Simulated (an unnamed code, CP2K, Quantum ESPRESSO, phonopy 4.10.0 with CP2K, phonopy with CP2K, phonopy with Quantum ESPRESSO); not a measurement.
# SnCl2 (P-3m1): what a setting does to phonons from forces, part 2 of 2

Aim: how the phonons of SnCl2 (P-3m1) from displaced cells move with one setting.

Quantum ESPRESSO 7.5; DFT LDA, scalar-relativistic, plane waves, JTH PAW pseudopotentials (first level; the others are named where they enter).

So far, highest optical zone-centre mode (no LO-TO term) (cm⁻¹): step 5 (force constants by phonopy, Quantum ESPRESSO LDA (own cell)) 212; step 7 (force constants by phonopy, k mesh 8×8×1, LDA, phonopy 4.10.0 with CP2K) 216.

### 10. Force constants by phonopy, k mesh 2×2×1

Level of this step: DFT LDA, Gaussian and plane waves, DZVP-MOLOPT-SR-GTH basis, GTH pseudopotentials (phonopy 4.10.0 with CP2K).

phonons.py reads:

```python
import numpy as np
import phonopy

ph = phonopy.load('phonopy_disp.yaml', produce_fc=False, is_nac=False)
f = np.load('forces.npy')
ph.forces = f - f.mean(axis=1, keepdims=True)
ph.produce_force_constants()
ph.symmetrize_force_constants()
ph.run_qpoints([[0, 0, 0]])
print('THz', np.round(ph.qpoints.frequencies[0], 3))
ph.set_irreps([0, 0, 0], degeneracy_tolerance=0.05)
ph.show_irreps()
```

Launch:

```console
python phonons.py
```

Log:

```text
THz [-0.     0.     0.     1.644  1.644  4.733  4.733  4.942  5.577]

-------------------------------
  Irreducible representations
-------------------------------
q-point: [0. 0. 0.]
Point group: -3m
Point group at q-point: -3m

Original rotation matrices:

     1         2         3         4         5         6
 --------  --------  --------  --------  --------  --------
  1  0  0  -1  0  0   0 -1  0   0  1  0  -1  1  0   1 -1  0
  0  1  0   0 -1  0   1 -1  0  -1  1  0  -1  0  0   1  0  0
  0  0  1   0  0 -1   0  0  1   0  0 -1   0  0  1   0  0 -1

     7         8         9        10        11        12
 --------  --------  --------  --------  --------  --------
[...]
Transformation matrix:

 1.000 -0.000  0.000
 0.000  1.000  0.000
 0.000  0.000  1.000

Rotation matrices after transformation matrix:

     E         i        C3        S6        C3        S6
 --------  --------  --------  --------  --------  --------
[...]
C2'       sgd       C2'       sgd       C2'       sgd
 --------  --------  --------  --------  --------  --------
[...]
1  0  0  -1  0  0   0 -1  0   0  1  0  -1  1  0   1 -1  0
  0  0 -1   0  0  1   0  0 -1   0  0  1   0  0 -1   0  0  1

Character table:

  1 (   0.000): Not found. Try adjusting tolerance value in IRREPS.
    ( 3,   0.0) ( 3, 180.0) ( 0,   0.0) ( 0,   0.0) ( 0,   0.0) ( 0,   0.0)
    ( 1, 180.0) ( 1,   0.0) ( 1, 180.0) ( 1,   0.0) ( 1, 180.0) ( 1,   0.0)

  4 (   1.644): Eu
    ( 2,   0.0) ( 2, 180.0) ( 1, 180.0) ( 1,   0.0) ( 1, 180.0) ( 1,   0.0)
[...]
6 (   4.733): Eg
[...]
8 (   4.942): A1g
[...]
9 (   5.577): A2u
    ( 1,   0.0) ( 1, 180.0) ( 1,   0.0) ( 1, 180.0) ( 1,   0.0) ( 1, 180.0)
    ( 1, 180.0) ( 1,   0.0) ( 1, 180.0) ( 1,   0.0) ( 1, 180.0) ( 1,   0.0)
```

The highest optical mode goes from 212 cm⁻¹ in the first run to 186 cm⁻¹ in the same cell.

### 11. The two compared: Quantum ESPRESSO LDA JTH PAW 40 (own cell) and CP2K LDA DZVP-MOLOPT-SR-GTH 800, k 2x2x1

Modes are paired by rank here, not by symmetry.

Numbers from this step:

| Item | Value |
| --- | --- |
| root-mean-square difference | 16.46 cm⁻¹ |
| largest difference | 25.81 cm⁻¹ |

Mode numbers are those of the first run; the acoustic modes at Γ are left out. Frequencies side by side, by row:

```
q (reciprocal lattice)  mode  Quantum ESPRESSO LDA JTH PAW 40 (own cell) (cm⁻¹)  CP2K LDA DZVP-MOLOPT-SR-GTH 800, k 2x2x1 (cm⁻¹)
                 0 0 0     4                                              73.42                                            54.83
                 0 0 0     5                                              73.42                                            54.83
                 0 0 0     6                                              152.3                                            157.9
                 0 0 0     7                                              152.3                                            157.9
                 0 0 0     8                                              179.2                                            164.8
                 0 0 0     9                                              211.8                                              186
```

The largest difference on the solved modes is 25.8 cm⁻¹, 12 % of the first level's highest frequency, between 212 and 186 cm⁻¹ as paired by rank.

### 12. Displaced cells, k mesh 3×3×1

forces.py reads:

```python
import os
import numpy as np
from ase.io import read, write
from ase.units import Rydberg
from ase.calculators.cp2k import CP2K
from glob import glob

INP = '''&FORCE_EVAL
 &DFT
  &XC
   &XC_FUNCTIONAL PADE
   &END
  &END
  &MGRID
   REL_CUTOFF 60
  &END
  &QS
   EPS_DEFAULT 1E-12
  &END
  &KPOINTS
   SCHEME MONKHORST-PACK 3 3 1
   GAMMA_CENTERED T
  &END
  &SCF
   EPS_SCF 2E-8
   SCF_GUESS ATOMIC
   ADDED_MOS 8
   &DIAGONALIZATION
   &END
   &MIXING
    METHOD BROYDEN_MIXING
    ALPHA 0.2
    NBUFFER 10
   &END
   &SMEAR
    METHOD FERMI_DIRAC
    ELECTRONIC_TEMPERATURE 300
   &END
  &END
 &END
&END'''

def calculator(label):
    return CP2K(command='mpirun -n 4 cp2k.psmp -s', label=label, xc=None, basis_set='DZVP-MOLOPT-SR-GTH', basis_set_file='BASIS_MOLOPT',
                potential_file='GTH_POTENTIALS', pseudo_potential='GTH-PADE', cutoff=800 * Rydberg, max_scf=200,
                stress_tensor=False, print_level='MEDIUM', inp=INP)

forces = []
for name in sorted(glob('POSCAR-*')):
    atoms = read(name, format='vasp')
    atoms.calc = calculator(name.replace('POSCAR', 'disp'))
    forces.append(atoms.get_forces())
    print(name, 'energy', round(atoms.get_potential_energy(), 6), 'eV  largest force', round(float(abs(forces[-1]).max()), 5), 'eV/A', flush=True)
    atoms.calc.close()
np.save('forces.npy', np.array(forces))
```

POSCAR reads:

```
Sn Cl
 1.0000000000000000
     4.1169945937395873    0.0000000000000000    0.0000000000000000
    -2.0584972968697937    3.5654219054216765    0.0000000000000000
     0.0000000000000000    0.0000000000000000   20.0000000000000000
 Sn  Cl 
   1   2
Direct
  0.0000000000000000  0.0000000000000000  0.5000000000000000
  0.3333333333333333  0.6666666666666666  0.5750763000000000
  0.6666666666666665  0.3333333333333333  0.4249237000000000
```

displace.py reads:

```python
import phonopy
from phonopy.interface.calculator import read_crystal_structure, write_supercells_with_displacements

cell, info = read_crystal_structure('POSCAR', interface_mode='vasp')
ph = phonopy.Phonopy(cell, supercell_matrix=[1, 1, 1], primitive_matrix='P')
ph.generate_displacements(distance=0.02, is_diagonal=False)
write_supercells_with_displacements('vasp', ph.supercell, ph.supercells_with_displacements)
ph.save('phonopy_disp.yaml')
print(len(ph.supercells_with_displacements), 'displaced supercells of', len(ph.supercell), 'atoms')
```

Launch:

```console
python displace.py
python forces.py
```

Log:

```text
POSCAR-001 energy -914.529138 eV  largest force 0.04268 eV/A
POSCAR-002 energy -914.527839 eV  largest force 0.14697 eV/A
POSCAR-003 energy -914.528948 eV  largest force 0.04321 eV/A
POSCAR-004 energy -914.529352 eV  largest force 0.07346 eV/A
POSCAR-005 energy -914.527662 eV  largest force 0.1225 eV/A
```

The largest force components lie between 0.043 and 0.15 eV/Å.

### 13. From forces to phonons, k mesh 3×3×1

phonons.py is that of step 10.

Launch:

```console
python phonons.py
```

Log:

```text
THz [-0.     0.     0.     2.17   2.17   4.68   4.68   5.471  6.361]

-------------------------------
  Irreducible representations
-------------------------------
q-point: [0. 0. 0.]
Point group: -3m
Point group at q-point: -3m

Original rotation matrices:

     1         2         3         4         5         6
 --------  --------  --------  --------  --------  --------
  1  0  0  -1  0  0   0 -1  0   0  1  0  -1  1  0   1 -1  0
  0  1  0   0 -1  0   1 -1  0  -1  1  0  -1  0  0   1  0  0
  0  0  1   0  0 -1   0  0  1   0  0 -1   0  0  1   0  0 -1

     7         8         9        10        11        12
 --------  --------  --------  --------  --------  --------
[...]
Transformation matrix:

 1.000 -0.000  0.000
 0.000  1.000  0.000
 0.000  0.000  1.000

Rotation matrices after transformation matrix:

     E         i        C3        S6        C3        S6
 --------  --------  --------  --------  --------  --------
[...]
C2'       sgd       C2'       sgd       C2'       sgd
 --------  --------  --------  --------  --------  --------
[...]
1  0  0  -1  0  0   0 -1  0   0  1  0  -1  1  0   1 -1  0
  0  0 -1   0  0  1   0  0 -1   0  0  1   0  0 -1   0  0  1

Character table:

  1 (  -0.000): Not found. Try adjusting tolerance value in IRREPS.
    ( 3,   0.0) ( 3, 180.0) ( 0,   0.0) ( 0,   0.0) ( 0,   0.0) ( 0,   0.0)
    ( 1, 180.0) ( 1,   0.0) ( 1, 180.0) ( 1,   0.0) ( 1, 180.0) ( 1,   0.0)

  4 (   2.170): Eu
    ( 2,   0.0) ( 2, 180.0) ( 1, 180.0) ( 1,   0.0) ( 1, 180.0) ( 1,   0.0)
[...]
6 (   4.680): Eg
[...]
8 (   5.471): A1g
[...]
9 (   6.361): A2u
    ( 1,   0.0) ( 1, 180.0) ( 1,   0.0) ( 1, 180.0) ( 1,   0.0) ( 1, 180.0)
    ( 1, 180.0) ( 1,   0.0) ( 1, 180.0) ( 1,   0.0) ( 1, 180.0) ( 1,   0.0)
```

The highest optical mode goes from 211.8 cm⁻¹ in the first run to 212.2 cm⁻¹ in the same cell.

### 14. Side by side: Quantum ESPRESSO LDA JTH PAW 40 (own cell) and CP2K LDA DZVP-MOLOPT-SR-GTH 800, k 3x3x1

Modes are paired by rank here, not by symmetry.

Worked out from the results:

- root-mean-square difference: 2.66 cm⁻¹
- largest difference: 3.81 cm⁻¹

Mode numbers are those of the first run; the acoustic modes at Γ are left out. Frequencies side by side, by row:

```
q (reciprocal lattice)  mode  Quantum ESPRESSO LDA JTH PAW 40 (own cell) (cm⁻¹)  CP2K LDA DZVP-MOLOPT-SR-GTH 800, k 3x3x1 (cm⁻¹)
                 0 0 0     4                                              73.42                                            72.37
                 0 0 0     5                                              73.42                                            72.37
                 0 0 0     6                                              152.3                                            156.1
                 0 0 0     7                                              152.3                                            156.1
                 0 0 0     8                                              179.2                                            182.5
                 0 0 0     9                                              211.8                                            212.2
```

The largest difference on the solved modes is 3.8 cm⁻¹, 1.8 % of the first level's highest frequency, between 152 and 156 cm⁻¹ as paired by rank.

### 15. Displaced cells, k mesh 4×4×1

Edit forces.py of step 12 so:

```diff
@@ -20,3 +20,3 @@
   &KPOINTS
-   SCHEME MONKHORST-PACK 3 3 1
+   SCHEME MONKHORST-PACK 4 4 1
    GAMMA_CENTERED T
```

POSCAR is that of step 12.

displace.py is that of step 12.

Launch:

```console
python displace.py
python forces.py
```

Log:

```text
POSCAR-001 energy -914.527793 eV  largest force 0.06596 eV/A
POSCAR-002 energy -914.526461 eV  largest force 0.15191 eV/A
POSCAR-003 energy -914.527622 eV  largest force 0.06646 eV/A
POSCAR-004 energy -914.528479 eV  largest force 0.07593 eV/A
POSCAR-005 energy -914.52586 eV  largest force 0.14667 eV/A
```

The largest force components lie between 0.066 and 0.15 eV/Å.

### 16. Force constants by phonopy, k mesh 4×4×1

phonons.py is that of step 13.

Launch:

```console
python phonons.py
```

Log:

```text
THz [-0.    -0.     0.     2.276  2.276  4.635  4.635  5.453  6.467]

-------------------------------
  Irreducible representations
-------------------------------
q-point: [0. 0. 0.]
Point group: -3m
Point group at q-point: -3m

Original rotation matrices:

     1         2         3         4         5         6
 --------  --------  --------  --------  --------  --------
  1  0  0  -1  0  0   0 -1  0   0  1  0  -1  1  0   1 -1  0
  0  1  0   0 -1  0   1 -1  0  -1  1  0  -1  0  0   1  0  0
  0  0  1   0  0 -1   0  0  1   0  0 -1   0  0  1   0  0 -1

     7         8         9        10        11        12
 --------  --------  --------  --------  --------  --------
[...]
Transformation matrix:

 1.000 -0.000  0.000
 0.000  1.000  0.000
 0.000  0.000  1.000

Rotation matrices after transformation matrix:

     E         i        C3        S6        C3        S6
 --------  --------  --------  --------  --------  --------
[...]
C2'       sgd       C2'       sgd       C2'       sgd
 --------  --------  --------  --------  --------  --------
[...]
1  0  0  -1  0  0   0 -1  0   0  1  0  -1  1  0   1 -1  0
  0  0 -1   0  0  1   0  0 -1   0  0  1   0  0 -1   0  0  1

Character table:

  1 (  -0.000): Not found. Try adjusting tolerance value in IRREPS.
    ( 3,   0.0) ( 3, 180.0) ( 0,   0.0) ( 0,   0.0) ( 0,   0.0) ( 0,   0.0)
    ( 1, 180.0) ( 1,   0.0) ( 1, 180.0) ( 1,   0.0) ( 1, 180.0) ( 1,   0.0)

  4 (   2.276): Eu
    ( 2,   0.0) ( 2, 180.0) ( 1, 180.0) ( 1,   0.0) ( 1, 180.0) ( 1,   0.0)
[...]
6 (   4.635): Eg
[...]
8 (   5.453): A1g
[...]
9 (   6.467): A2u
    ( 1,   0.0) ( 1, 180.0) ( 1,   0.0) ( 1, 180.0) ( 1,   0.0) ( 1, 180.0)
    ( 1, 180.0) ( 1,   0.0) ( 1, 180.0) ( 1,   0.0) ( 1, 180.0) ( 1,   0.0)
```

The highest optical mode goes from 212 cm⁻¹ in the first run to 216 cm⁻¹ in the same cell.

### 17. The two compared: Quantum ESPRESSO LDA JTH PAW 40 (own cell) and CP2K LDA DZVP-MOLOPT-SR-GTH 800, k 4x4x1

Modes are paired by rank here, not by symmetry.

Numbers from this step:

```
root-mean-square difference : 2.75 cm⁻¹
largest difference          : 3.87 cm⁻¹
```

Mode numbers are those of the first run; the acoustic modes at Γ are left out. Frequencies side by side, by row:

```
q (reciprocal lattice)  mode  Quantum ESPRESSO LDA JTH PAW 40 (own cell) (cm⁻¹)  CP2K LDA DZVP-MOLOPT-SR-GTH 800, k 4x4x1 (cm⁻¹)
                 0 0 0     4                                              73.42                                            75.92
                 0 0 0     5                                              73.42                                            75.92
                 0 0 0     6                                              152.3                                            154.6
                 0 0 0     7                                              152.3                                            154.6
                 0 0 0     8                                              179.2                                            181.9
                 0 0 0     9                                              211.8                                            215.7
```

The largest difference on the solved modes is 3.9 cm⁻¹, 1.8 % of the first level's highest frequency, between 212 and 216 cm⁻¹ as paired by rank.

### 18. Displaced cells, k mesh 6×6×1

Edit forces.py of step 15 so:

```diff
@@ -20,3 +20,3 @@
   &KPOINTS
-   SCHEME MONKHORST-PACK 4 4 1
+   SCHEME MONKHORST-PACK 6 6 1
    GAMMA_CENTERED T
```

POSCAR is that of step 15.

displace.py is that of step 15.

Launch:

```console
python displace.py
python forces.py
```

Log:

```text
POSCAR-001 energy -914.532964 eV  largest force 0.06221 eV/A
POSCAR-002 energy -914.531638 eV  largest force 0.15206 eV/A
POSCAR-003 energy -914.5328 eV  largest force 0.0627 eV/A
POSCAR-004 energy -914.533584 eV  largest force 0.07602 eV/A
POSCAR-005 energy -914.531116 eV  largest force 0.14267 eV/A
```

The largest force components lie between 0.062 and 0.15 eV/Å.

### 19. From forces to phonons, k mesh 6×6×1

phonons.py is that of step 16.

Launch:

```console
python phonons.py
```

Log:

```text
THz [-0.    -0.     0.     2.314  2.314  4.628  4.628  5.435  6.47 ]

-------------------------------
  Irreducible representations
-------------------------------
q-point: [0. 0. 0.]
Point group: -3m
Point group at q-point: -3m

Original rotation matrices:

     1         2         3         4         5         6
 --------  --------  --------  --------  --------  --------
  1  0  0  -1  0  0   0 -1  0   0  1  0  -1  1  0   1 -1  0
  0  1  0   0 -1  0   1 -1  0  -1  1  0  -1  0  0   1  0  0
  0  0  1   0  0 -1   0  0  1   0  0 -1   0  0  1   0  0 -1

     7         8         9        10        11        12
 --------  --------  --------  --------  --------  --------
[...]
Transformation matrix:

 1.000 -0.000  0.000
 0.000  1.000  0.000
 0.000  0.000  1.000

Rotation matrices after transformation matrix:

     E         i        C3        S6        C3        S6
 --------  --------  --------  --------  --------  --------
[...]
C2'       sgd       C2'       sgd       C2'       sgd
 --------  --------  --------  --------  --------  --------
[...]
1  0  0  -1  0  0   0 -1  0   0  1  0  -1  1  0   1 -1  0
  0  0 -1   0  0  1   0  0 -1   0  0  1   0  0 -1   0  0  1

Character table:

  1 (  -0.000): Not found. Try adjusting tolerance value in IRREPS.
    ( 3,   0.0) ( 3, 180.0) ( 0,   0.0) ( 0,   0.0) ( 0,   0.0) ( 0,   0.0)
    ( 1, 180.0) ( 1,   0.0) ( 1, 180.0) ( 1,   0.0) ( 1, 180.0) ( 1,   0.0)

  4 (   2.314): Eu
    ( 2,   0.0) ( 2, 180.0) ( 1, 180.0) ( 1,   0.0) ( 1, 180.0) ( 1,   0.0)
[...]
6 (   4.628): Eg
[...]
8 (   5.435): A1g
[...]
9 (   6.470): A2u
    ( 1,   0.0) ( 1, 180.0) ( 1,   0.0) ( 1, 180.0) ( 1,   0.0) ( 1, 180.0)
    ( 1, 180.0) ( 1,   0.0) ( 1, 180.0) ( 1,   0.0) ( 1, 180.0) ( 1,   0.0)
```

The highest optical mode goes from 212 cm⁻¹ in the first run to 216 cm⁻¹ in the same cell.

### 20. Side by side: Quantum ESPRESSO LDA JTH PAW 40 (own cell) and CP2K LDA DZVP-MOLOPT-SR-GTH 800, k 6x6x1

Modes are paired by rank here, not by symmetry.

Worked out from the results:

* root-mean-square difference: 3.1 cm⁻¹
* largest difference: 3.98 cm⁻¹

Mode numbers are those of the first run; the acoustic modes at Γ are left out. Frequencies side by side, by row:

```
q (reciprocal lattice)  mode  Quantum ESPRESSO LDA JTH PAW 40 (own cell) (cm⁻¹)  CP2K LDA DZVP-MOLOPT-SR-GTH 800, k 6x6x1 (cm⁻¹)
                 0 0 0     4                                              73.42                                             77.2
                 0 0 0     5                                              73.42                                             77.2
                 0 0 0     6                                              152.3                                            154.4
                 0 0 0     7                                              152.3                                            154.4
                 0 0 0     8                                              179.2                                            181.3
                 0 0 0     9                                              211.8                                            215.8
```

The largest difference on the solved modes is 4.0 cm⁻¹, 1.9 % of the first level's highest frequency, between 212 and 216 cm⁻¹ as paired by rank.

### 21. All levels side by side

Results are set side by side.

Optical modes at the zone centre, no LO-TO term. Levels:

```
                                     level  volume (Å³/atom)  highest (cm⁻¹)  median (cm⁻¹)  lowest optical (cm⁻¹)  imaginary modes
Quantum ESPRESSO LDA JTH PAW 40 (own cell)             97.86           211.8          152.3                   73.4                0
  CP2K LDA DZVP-MOLOPT-SR-GTH 800, k 8x8x1             97.86           215.8          154.4                   77.2                0
  CP2K LDA DZVP-MOLOPT-SR-GTH 800, k 2x2x1             97.86             186          157.9                   54.8                0
  CP2K LDA DZVP-MOLOPT-SR-GTH 800, k 3x3x1             97.86           212.2          156.1                   72.4                0
  CP2K LDA DZVP-MOLOPT-SR-GTH 800, k 4x4x1             97.86           215.7          154.6                   75.9                0
  CP2K LDA DZVP-MOLOPT-SR-GTH 800, k 6x6x1             97.86           215.8          154.4                   77.2                0
```

The highest mode spans 186.0 to 215.8 cm⁻¹ over the rows.

### 22. Results

| Quantity | Value |
| --- | --- |
| space group after relaxation | P-3m1 |
| highest and lowest optical mode, Quantum ESPRESSO LDA JTH PAW 40 (own cell) | 212 and 73 cm⁻¹ |
| highest and lowest optical mode, CP2K LDA DZVP-MOLOPT-SR-GTH 800, k 8x8x1 | 216 and 77 cm⁻¹ |
| highest and lowest optical mode, CP2K LDA DZVP-MOLOPT-SR-GTH 800, k 2x2x1 | 186 and 55 cm⁻¹ |
| highest and lowest optical mode, CP2K LDA DZVP-MOLOPT-SR-GTH 800, k 3x3x1 | 212 and 72 cm⁻¹ |
| highest and lowest optical mode, CP2K LDA DZVP-MOLOPT-SR-GTH 800, k 4x4x1 | 216 and 76 cm⁻¹ |
| highest and lowest optical mode, CP2K LDA DZVP-MOLOPT-SR-GTH 800, k 6x6x1 | 216 and 77 cm⁻¹ |
| highest optical zone-centre mode (no LO-TO term) (first level) | 211.8 cm⁻¹ |

What this shows: Beside k 8x8x1, k 4x4x1 and k 6x6x1 hold all modes within the tolerance of 2 cm⁻¹, while k 2x2x1 moves one by 29.8 cm⁻¹. Against the plane-wave reference k 8x8x1 misses by 1.5 % of its highest frequency (root mean square), an offset that the series doesn't resolve (program, basis, potentials). With Quantum ESPRESSO LDA the optical modes of SnCl2 at the zone centre run from 73 to 212 cm⁻¹, so it is stable at Γ. No row of the table has an imaginary mode at the zone centre; other wavevectors were not solved. All members share one cell. These are harmonic frequencies at zero temperature: anharmonic shifts and linewidths and thermal expansion are left out. The sheet is repeated along c with vacuum between and no cut of the Coulomb interaction. The unnamed code's run uses PAW files made for PBE under another functional. The sheet was typed on a prototype.

[Host names and launcher messages were left out of these logs when they were recorded.]

[Logs are printed without paths, hosts, clocks, repeated set-up lines and the standing remarks that a program may print on its own settings, such as how far it seeks lower states.]

[Hosts, paths, dates, database ids (printed as entryN), source tags and the programs' standing remarks are cut or masked in the printed files.]
